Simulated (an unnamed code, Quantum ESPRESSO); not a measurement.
# Ir(100), 5 layers, one monolayer of Co on bridge sites: vacuum level and surface dipole, part 2 of 10

Wanted: work functions and the surface dipole of Ir(100), 5 layers, one monolayer of Co on bridge sites at several levels, with their cost.

Quantum ESPRESSO 7.5; plane-wave DFT, PBE, GBRV ultrasoft pseudopotentials; geometry and cross-check by the unnamed code with PAW datasets.

So far. Step 2 (Geometry from the unnamed code): The relaxation lowers the energy by 65 meV an atom. Held were the atoms numbered 1, 2 and 3; the forces quoted are those on the free ones.

## (3) SCF with pw.x

A dipole correction (tefield, dipfield, eamp = 0) lets each face keep its own vacuum level; its ramp sits in the vacuum at emaxpos, and symmetry is switched off.

Level of this step: plane-wave DFT, PBE, GBRV ultrasoft pseudopotentials (Quantum ESPRESSO 7.5).

Contents of scf.in:

```
&control
  prefix = 'scf'
  outdir = './out'
  pseudo_dir = './pseudo'
  calculation = 'scf'
  tprnfor = .true.
  tefield = .true.
  dipfield = .true.
/
&system
  ibrav = 0
  nat = 6
  ntyp = 2
  ecutwfc = 40
  ecutrho = 200
  occupations = 'smearing'
  smearing = 'mv'
  degauss = 0.02
  edir = 3
  emaxpos = 0.97
  eopreg = 0.04
  eamp = 0.0
/
&electrons
  conv_thr = 1e-07
  mixing_beta = 0.4
  electron_maxstep = 120
  mixing_mode = 'local-TF'
/
ATOMIC_SPECIES
  Ir  192.2170  ir_pbe_v1.2.uspp.F.UPF
  Co  58.9332  co_pbe_v1.2.uspp.F.UPF
CELL_PARAMETERS angstrom
  2.71529003980000 0.00000000000000 0.00000000000000
  0.00000000000000 2.71529003980000 0.00000000000000
  0.00000000000000 0.00000000000000 26.68000000000000
ATOMIC_POSITIONS crystal
  Ir  0.000000000000 0.000000000000 0.311094452800
  Ir  0.500000000000 0.500000000000 0.383058470800
  Ir  0.000000000000 0.000000000000 0.455022488800
  Ir  0.500000000000 0.500000000000 0.529315707492
  Ir  0.000000000000 0.000000000000 0.601121331563
  Co  0.500000000000 0.000000000000 0.674704523082
K_POINTS automatic
  10 10 1 0 0 0
```

Run with:

```
$ OMP_NUM_THREADS=1 mpirun -n 4 pw.x -nk 4 -in scf.in > scf.out
```

What it wrote:

```text
Program PWSCF v.7.5 starts
[citation notice left out]

     Parallel version (MPI & OpenMP), running on       4 processor cores
     Number of MPI processes:                 4
     Threads/MPI process:                     1

     MPI processes distributed on     1 nodes
[...]
Current dimensions of program PWSCF are:
     Max number of different atomic species (ntypx) = 10
     Max number of k-points (npk) =  40000
     Max angular momentum in pseudopotentials (lmaxx) =  4
     Presently no symmetry can be used with electric field

     K-points division:     npool     =       4
     Subspace diagonalization in iterative solution of the eigenvalue problem:
     a serial algorithm will be used

     G-vector sticks info
     --------------------
     sticks:   dense  smooth     PW     G-vecs:    dense   smooth      PW
     Sum         421     341    109                63583    45511    8319

     Using Slab Decomposition

     bravais-lattice index     =            0
     lattice parameter (alat)  =       5.1312  a.u.
     unit-cell volume          =    1327.4399 (a.u.)^3
     number of atoms/cell      =            6
     number of atomic types    =            2
     number of electrons       =        92.00
     number of Kohn-Sham states=           55
     kinetic-energy cutoff     =      40.0000  Ry
     charge density cutoff     =     200.0000  Ry
     scf convergence threshold =      1.0E-07
     mixing beta               =       0.4000
     number of iterations used =            8  local-TF  mixing
     Exchange-correlation= SLA  PW   PBE  PBE
                           (   1   4   3   4   0   0   0)

     celldm(1)=   5.131155  celldm(2)=   0.000000  celldm(3)=   0.000000
     celldm(4)=   0.000000  celldm(5)=   0.000000  celldm(6)=   0.000000

     crystal axes: (cart. coord. in units of alat)
               a(1) = (   1.000000   0.000000   0.000000 )
               a(2) = (   0.000000   1.000000   0.000000 )
               a(3) = (   0.000000   0.000000   9.825838 )

     reciprocal axes: (cart. coord. in units 2 pi/alat)
               b(1) = (  1.000000  0.000000  0.000000 )
               b(2) = (  0.000000  1.000000  0.000000 )
               b(3) = (  0.000000  0.000000  0.101772 )

     PseudoPot. # 1 for Ir read from file:
     ./pseudo/ir_pbe_v1.2.uspp.F.UPF
     Pseudo is Ultrasoft + core correction, Zval = 15.0
     Generated by new atomic code, or converted to UPF format
     Using radial grid of  983 points,  7 beta functions with:
                l(1) =   0
                l(2) =   0
                l(3) =   1
                l(4) =   1
                l(5) =   1
                l(6) =   2
                l(7) =   2
     Q(r) pseudized with  8 coefficients,  rinner =    1.400   1.400   1.400
                                                       1.400   1.400

     PseudoPot. # 2 for Co read from file:
     ./pseudo/co_pbe_v1.2.uspp.F.UPF
     Pseudo is Ultrasoft + core correction, Zval = 17.0
     Generated by new atomic code, or converted to UPF format
     Using radial grid of  863 points,  6 beta functions with:
                l(1) =   0
                l(2) =   0
                l(3) =   1
                l(4) =   1
                l(5) =   2
                l(6) =   2
     Q(r) pseudized with  8 coefficients,  rinner =    1.200   1.200   1.200
                                                       1.200   1.200

     atomic species   valence    mass     pseudopotential
     Ir               15.00   192.21700     Ir( 1.00)
     Co               17.00    58.93320     Co( 1.00)

     No symmetry found

   Cartesian axes

     site n.     atom                  positions (alat units)
         1        Ir     tau(   1) = (   0.0000000   0.0000000   3.0567637  )
         2        Ir     tau(   2) = (   0.5000000   0.5000000   3.7638705  )
         3        Ir     tau(   3) = (   0.0000000   0.0000000   4.4709773  )
         4        Ir     tau(   4) = (   0.5000000   0.5000000   5.2009704  )
         5        Ir     tau(   5) = (   0.0000000   0.0000000   5.9065208  )
         6        Co     tau(   6) = (   0.5000000   0.0000000   6.6295373  )

     number of k points=    52  Marzari-Vanderbilt smearing, width (Ry)=  0.0200
                       cart. coord. in units 2pi/alat
        k(    1) = (   0.0000000   0.0000000   0.0000000), wk =   0.0200000
        k(    2) = (   0.0000000   0.1000000   0.0000000), wk =   0.0400000
        k(    3) = (   0.0000000   0.2000000   0.0000000), wk =   0.0400000
        k(    4) = (   0.0000000   0.3000000   0.0000000), wk =   0.0400000
        k(    5) = (   0.0000000   0.4000000   0.0000000), wk =   0.0400000
        k(    6) = (   0.0000000  -0.5000000   0.0000000), wk =   0.0200000
        k(    7) = (   0.1000000   0.0000000   0.0000000), wk =   0.0400000
        k(    8) = (   0.1000000   0.1000000   0.0000000), wk =   0.0400000
        k(    9) = (   0.1000000   0.2000000   0.0000000), wk =   0.0400000
        k(   10) = (   0.1000000   0.3000000   0.0000000), wk =   0.0400000
[...]
k(   52) = (  -0.5000000  -0.5000000   0.0000000), wk =   0.0200000

     Dense  grid:    63583 G-vectors     FFT dimensions: (  24,  24, 240)

     Smooth grid:    45511 G-vectors     FFT dimensions: (  24,  24, 216)

     Check: negative core charge=   -0.000006

     Initial potential from superposition of free atoms

     starting charge      88.4998, renormalised to      92.0000

     negative rho (up, down):  1.830E+00 0.000E+00

     Adding external electric field

     Computed dipole along edir(3) :
        Dipole                4.0505 Ry au,         10.2954 Debye
        Dipole field          0.0383 Ry au,

        Potential amp.       -3.7118 Ry
        Total length         48.4012 bohr

     Starting wfcs are   73 randomized atomic wfcs

     Self-consistent Calculation

     iteration #  1     ecut=    40.00 Ry     beta= 0.40
     Davidson diagonalization with overlap
     ethr =  1.00E-02,  avg # of iterations = 12.2

     negative rho (up, down):  2.852E+00 0.000E+00

     Adding external electric field

     Computed dipole along edir(3) :
        Dipole              -46.2403 Ry au,       -117.5310 Debye
        Dipole field         -0.4377 Ry au,

        Potential amp.       42.3742 Ry
        Total length         48.4012 bohr

[...]
Dipole                0.0929 Ry au,          0.2361 Debye
[...]
total energy              =   -1207.12629870 Ry
     estimated scf accuracy    <       0.00021007 Ry

     iteration # 46     ecut=    40.00 Ry     beta= 0.40
[...]
negative rho (up, down):  1.550E+00 0.000E+00

[...]
Dipole                0.0927 Ry au,          0.2355 Debye
[...]
total energy              =   -1207.12630008 Ry
     estimated scf accuracy    <       0.00000412 Ry

     iteration # 47     ecut=    40.00 Ry     beta= 0.40
[...]
negative rho (up, down):  1.550E+00 0.000E+00

[...]
Dipole                0.0929 Ry au,          0.2361 Debye
[...]
total energy              =   -1207.12630026 Ry
     estimated scf accuracy    <       0.00000360 Ry

     iteration # 48     ecut=    40.00 Ry     beta= 0.40
[...]
negative rho (up, down):  1.550E+00 0.000E+00

[...]
Dipole                0.0930 Ry au,          0.2363 Debye
[...]
total energy              =   -1207.12630029 Ry
     estimated scf accuracy    <       0.00000037 Ry

     iteration # 49     ecut=    40.00 Ry     beta= 0.40
[...]
negative rho (up, down):  1.550E+00 0.000E+00

[...]
Dipole                0.0930 Ry au,          0.2364 Debye
[...]
total energy              =   -1207.12630032 Ry
     estimated scf accuracy    <       0.00000056 Ry

     iteration # 50     ecut=    40.00 Ry     beta= 0.40
[...]
negative rho (up, down):  1.550E+00 0.000E+00

[...]
Dipole                0.0930 Ry au,          0.2364 Debye
[...]
total energy              =   -1207.12630032 Ry
     estimated scf accuracy    <       0.00000012 Ry

     iteration # 51     ecut=    40.00 Ry     beta= 0.40
[...]
negative rho (up, down):  1.550E+00 0.000E+00

[...]
Dipole                0.0921 Ry au,          0.2341 Debye
[...]
End of self-consistent calculation

          k = 0.0000 0.0000 0.0000 (  5709 PWs)   bands (ev):

   -87.3934 -50.8398 -50.6741 -50.5405 -42.8568 -42.7154 -42.4577 -42.4498
   -42.4492 -42.3834 -42.3775 -42.2761 -42.2582 -42.2529 -42.1794 -42.1449
   -41.6740 -41.6209 -41.6100  -3.3365  -2.1395  -0.6767  -0.3969   0.1352
     0.2113   0.6911   1.6325   2.0173   2.4918   3.1021   3.5682   3.6393
     4.1685   4.3897   4.5027   4.7091   5.2443   5.2986   5.5743   5.6092
     5.9743   6.1790   6.2575   6.4802   6.5350   6.5628   7.0259   7.3109
     7.4193   7.6857   7.7255   7.7589   8.0679   8.2521   8.3663

          k = 0.0000 0.1000 0.0000 (  5669 PWs)   bands (ev):

   -87.3929 -50.8392 -50.6736 -50.5469 -42.8429 -42.7191 -42.5153 -42.4730
   -42.4412 -42.3779 -42.3775 -42.3150 -42.2580 -42.2574 -42.1797 -42.1783
   -41.6716 -41.6582 -41.6074  -3.0555  -1.8968  -0.4711  -0.2013   0.3492
     0.4183   0.9015   1.7726   2.0950   2.5993   3.2226   3.5523   3.6452
     3.9709   4.1522   4.2439   4.7960   5.1113   5.1133   5.5959   5.7762
     5.9777   5.9965   6.0105   6.1546   6.5710   6.5860   6.9384   7.0086
     7.0603   7.5167   7.7108   7.7843   8.0373   8.3867   8.7008

          k = 0.0000 0.2000 0.0000 (  5636 PWs)   bands (ev):

   -87.3915 -50.8378 -50.6723 -50.5634 -42.8097 -42.7423 -42.6242 -42.5555
   -42.4277 -42.4192 -42.3629 -42.3562 -42.3111 -42.2564 -42.2357 -42.1811
   -41.7580 -41.6623 -41.6005  -2.2874  -1.3086  -0.1466   0.1771   0.7344
     1.0455   1.6610   2.1531   2.4794   2.7965   3.3654   3.5054   3.6839
     3.8413   3.9182   4.0625   4.1031   4.6605   5.0403   5.3937   5.5727
     5.8488   5.9109   6.0177   6.0642   6.2822   6.3688   6.5791   6.9189
     7.2425   7.3854   7.7000   8.1919   8.2430   8.3459  10.0222

          k = 0.0000 0.3000 0.0000 (  5640 PWs)   bands (ev):

   -87.3898 -50.8359 -50.6707 -50.5838 -42.8150 -42.7993 -42.7052 -42.6693
   -42.4869 -42.4329 -42.3895 -42.3425 -42.3388 -42.2832 -42.2587 -42.1835
   -41.8742 -41.6550 -41.5919  -1.2682  -0.7622  -0.0879   0.4729   0.9723
     1.8345   2.2335   2.7390   2.8893   3.2270   3.4490   3.5312   3.6301
     3.8483   3.9417   4.0276   4.2955   4.2970   4.7216   4.7614   5.5903
     5.6881   5.8763   6.0353   6.3211   6.5875   6.7324   6.7430   6.8283
     7.1485   7.8393   7.8820   8.0098   8.1898   9.3067  11.2239

          k = 0.0000 0.4000 0.0000 (  5654 PWs)   bands (ev):

   -87.3884 -50.8344 -50.6694 -50.6003 -42.8886 -42.8651 -42.7871 -42.6951
   -42.5328 -42.4571 -42.3627 -42.3500 -42.3301 -42.3212 -42.2676 -42.1861
   -41.9633 -41.6501 -41.5850  -0.5523  -0.5407   0.0059   0.4715   1.2709
     2.2013   2.5414   2.6091   3.0954   3.2450   3.3060   3.6056   3.6870
     3.7656   3.9148   4.1886   4.4226   4.6815   5.0108   5.3215   5.3817
     5.9892   6.1113   6.2045   6.3228   6.6250   7.2092   7.3773   7.5018
     7.7009   7.8918   8.0951   8.1960   8.7442  10.2732  11.3307

          k = 0.0000-0.5000 0.0000 (  5662 PWs)   bands (ev):

   -87.3879 -50.8338 -50.6689 -50.6066 -42.9235 -42.8886 -42.8316 -42.7048
   -42.5348 -42.4566 -42.3548 -42.3542 -42.3519 -42.3078 -42.2767 -42.1872
   -41.9960 -41.6484 -41.5824  -0.5134  -0.4901   0.2642   0.4002   1.4304
     2.3659   2.6639   2.7643   2.8587   2.9937   3.4698   3.4899   3.5832
     3.6698   4.0578   4.0844   4.3646   5.0564   5.1845   5.3543   5.3582
     6.2035   6.3166   6.4909   6.6063   6.9408   7.0409   7.6744   7.6872
     7.7443   8.0920   8.7413   8.9847   9.8099   9.8228  10.2947

[...]
the Fermi energy is     7.0766 ev

!    total energy              =   -1207.12630030 Ry
     estimated scf accuracy    <       0.00000002 Ry
     smearing contrib. (-TS)   =       0.00210577 Ry
     internal energy E=F+TS    =   -1207.12840608 Ry

     The total energy is F=E-TS. E is the sum of the following terms:
     one-electron contribution =  -10952.34826004 Ry
     hartree contribution      =    5502.97383169 Ry
     xc contribution           =    -284.38545312 Ry
     ewald contribution        =    4526.63139507 Ry
     electric field correction =       0.00008032 Ry

     convergence has been achieved in  51 iterations

     negative rho (up, down):  1.550E+00 0.000E+00

     Forces acting on atoms (cartesian axes, Ry/au):

     atom    1 type  1   force =     0.00000006   -0.00000015    0.02443769
     atom    2 type  1   force =    -0.00000008   -0.00000003   -0.03302418
     atom    3 type  1   force =    -0.00000017    0.00000005    0.00749080
     atom    4 type  1   force =     0.00000016    0.00000000    0.00117659
     atom    5 type  1   force =     0.00000002    0.00000007    0.00395259
     atom    6 type  2   force =     0.00000002    0.00000007   -0.00403349

     Total force =     0.042157     Total SCF correction =     0.001516

[...]
=------------------------------------------------------------------------------=
   JOB DONE.
=------------------------------------------------------------------------------=
[key lines of the parts left out:]
Dipole field          0.0009 Ry au,
```

This step gave:

| Quantity | Value |
| --- | --- |
| free energy | -16423.7900 eV |
| Fermi energy | 7.077 eV |
| dipole along the normal | 0.04874 e·Å |

By routine:

```tsv
routine	calls
PWSCF	1
electrons	1
c_bands	51
cegterg	676
h_psi	3076
fftw	248559
vloc_psi	3076
sum_band	51
calbec	3791
h_psi:calbec	3076
add_vuspsi	3076
s_psi	3076
mix_rho	51
ffts	5789
```

The run needed 51 iterations to bring the estimated error under 1e-07 Ry; the largest force on any atom, held or free, is 0.85 eV/Å.

## (4) Potential by pp.x

plot_num = 11 writes the bare and Hartree potential. It leaves out exchange and correlation, which fade slowly, so it flattens close to the surface.

Contents of pot.in:

```
&inputpp
  prefix = 'scf'
  outdir = './out'
  filplot = 'pot.dat'
  plot_num = 11
/
```

Run with:

```
$ OMP_NUM_THREADS=1 mpirun -n 4 pp.x -in pot.in > pot.out
```

What it wrote:

```text
[banner, memory and clock lines left out]
Program POST-PROC v.7.5 starts

          URL

     ./out/scf.save/

     IMPORTANT: XC functional enforced from input :
     Exchange-correlation= PBE
                           (   1   4   3   4   0   0   0)
     Any further DFT definition will be discarded
     Please, verify this is what you really want

     Check: negative core charge=   -0.000006

     negative rho (up, down):  1.550E+00 0.000E+00

     Adding external electric field

     Computed dipole along edir(3) :
        Dipole                0.0921 Ry au,          0.2341 Debye
        Dipole field          0.0009 Ry au,

        Potential amp.       -0.0844 Ry
        Total length         48.4012 bohr

     Calling punch_plot, plot_num =  11

     Adding external electric field

     Computed dipole along edir(3) :
        Dipole                0.0921 Ry au,          0.2341 Debye
        Dipole field          0.0009 Ry au,

        Potential amp.       -0.0844 Ry
        Total length         48.4012 bohr

     Writing data to file  pot.dat
     Message from routine chdens:
     namelist plot not found or invalid, exiting
```

This step gave:

- work function of the upper face: 4.346 eV
- slope of the potential above: 2.44e-4 eV/Å
- upper vacuum line continued to the top atoms, over the Fermi level: 4.345 eV
- work function of the lower face: 5.542 eV
- slope of the potential below: -1.31e-4 eV/Å
- lower vacuum line continued to the bottom atoms, over the Fermi level: 5.542 eV

The potential energy, planar mean oscillates, so the rows of the table below give means over windows of 2 Å about each position, cut where the curve ends. Its maxima inside the range that stand out by 2 % of the span (Å: eV): 9.2: -3.91, 11.2: -4.36, 13.1: -3.47, 15.1: -4.40, 17.1: -1.10. Its minima: 8.3: -22.4, 10.2: -23.0, 12.1: -22.9, 14.1: -23.0, 16.0: -22.8, 18.0: -18.4.

Electrostatic potential energy of an electron, with the sawtooth; zero at the Fermi level. Potential energy, planar mean against z; means over each step:

z (Å), potential energy, planar mean (eV) and a bar from the least value:
```
     1.00        5.5 ##############################
     3.00        5.5 ##############################
     5.00        5.5 ##############################
     7.00        0.0 ######################
     9.00      -14.0 #
    11.00      -14.5 
    13.00      -13.7 #
    15.00      -14.5 
    17.00      -10.8 ######
    19.00       -2.1 ###################
    21.00        4.3 ############################
    23.00        4.3 ############################
    25.00        4.4 ############################
```

Electrostatic potential energy in the ca plane at fractional y = 0.000, with atoms of Ir and Co within 0.2 Å of it. With pseudopotentials it is smooth inside the atoms' cores, unlike the true potential.

Ten even steps from '0' (-89 eV) to '9' (4 eV), each cell a mean:
```
68999973002799999710048999999999999999999999
89999986335899999853368877899999999999999999
99999998778999999987888721589999999999999999
99999999999999999999998400279999999999999999
99999999889999999998898500389999999999999999
89999997557899999865578855799999999999999999
69999984003799999720158988999999999999999999
58999972001799999610037999999999999999999999
```
Columns run along c (16.0 Å, from fractional 0.34 to 0.94 of the cell; values clipped at the 3rd and 97th percentile), rows up along a (2.7 Å). Atoms in or near the plane, at fractional coordinates: Ir at (0.46, 0.00), Ir at (0.60, 0.00), Co at (0.67, 0.50).

The vacuum is flat to 0.2 meV/Å, so its level is well defined. Inside the slab the curve depends on the local part of the pseudopotentials; only the vacuum level has a meaning of its own.

## (5) Planar and running averages

average.x takes the planar mean and smooths it over a window of one repeat.

Contents of avg.in:

```
1
pot.dat
1.0
556
3
3.6282741593
```

Run with:

```
$ OMP_NUM_THREADS=1 average.x < avg.in > avg.out
```

What it wrote:

```text
[banner, memory and clock lines left out]
Program AVERAGE v.7.5 starts

          URL

     Reading header from file  pot.dat
     Reading data from file  pot.dat
     Output written to file avg.dat

[...]
```

Read from the output:

```
average.x's running mean inside the slab, on the run's own zero                  : -7.048 eV
mean potential by an exact Fourier window inside the slab, on the run's own zero : -7.045 eV
```

The potential energy (planar mean) oscillates, so the rows of the table below give means over windows of 1.94 Å about each position, cut where the curve ends. Its maxima inside the range that stand out by 2 % of the span (Å: eV): 9.3: -3.87, 11.2: -4.37, 13.1: -3.48, 15.1: -4.33, 17.1: -1.10. Its minima: 8.3: -22.3, 10.2: -23.0, 12.1: -23.0, 14.2: -23.0, 16.0: -22.8, 18.0: -18.3.

Electrostatic potential energy of an electron, with the sawtooth; zero at the Fermi level; window 1.9200 Å. Table of potential energy by z; means over each step:

```tsv
z (Å)	planar mean (eV)	running mean (eV)
0.97	5.52	5.45
2.91	5.54	5.54
4.85	5.53	5.50
6.79	2.36	0.460
8.73	-13.5	-13.1
10.67	-14.1	-14.1
12.61	-13.6	-13.7
14.55	-14.1	-14.1
16.49	-12.3	-12.0
18.43	-7.00	-5.49
20.37	4.12	3.84
22.31	4.34	4.34
24.25	4.35	4.35
26.19	4.57	4.67
```

Where the running mean is not flat inside, average.x's window, rounded to the grid, doesn't match the spacings there.

[end of part 2 of 10]

[Logs are printed without paths, hosts, clocks, repeated set-up lines and the standing remarks that a program may print on its own settings, such as how far it seeks lower states.]

[Hosts, paths, dates, database ids (printed as entryN), source tags and the programs' standing remarks are cut or masked in the printed files.]

[Maps of the electrostatic potential energy from the unnamed code leave out the sawtooth potential of an applied field or a dipole correction, so their vacuum need not be flat; planar profiles and work functions include it.]
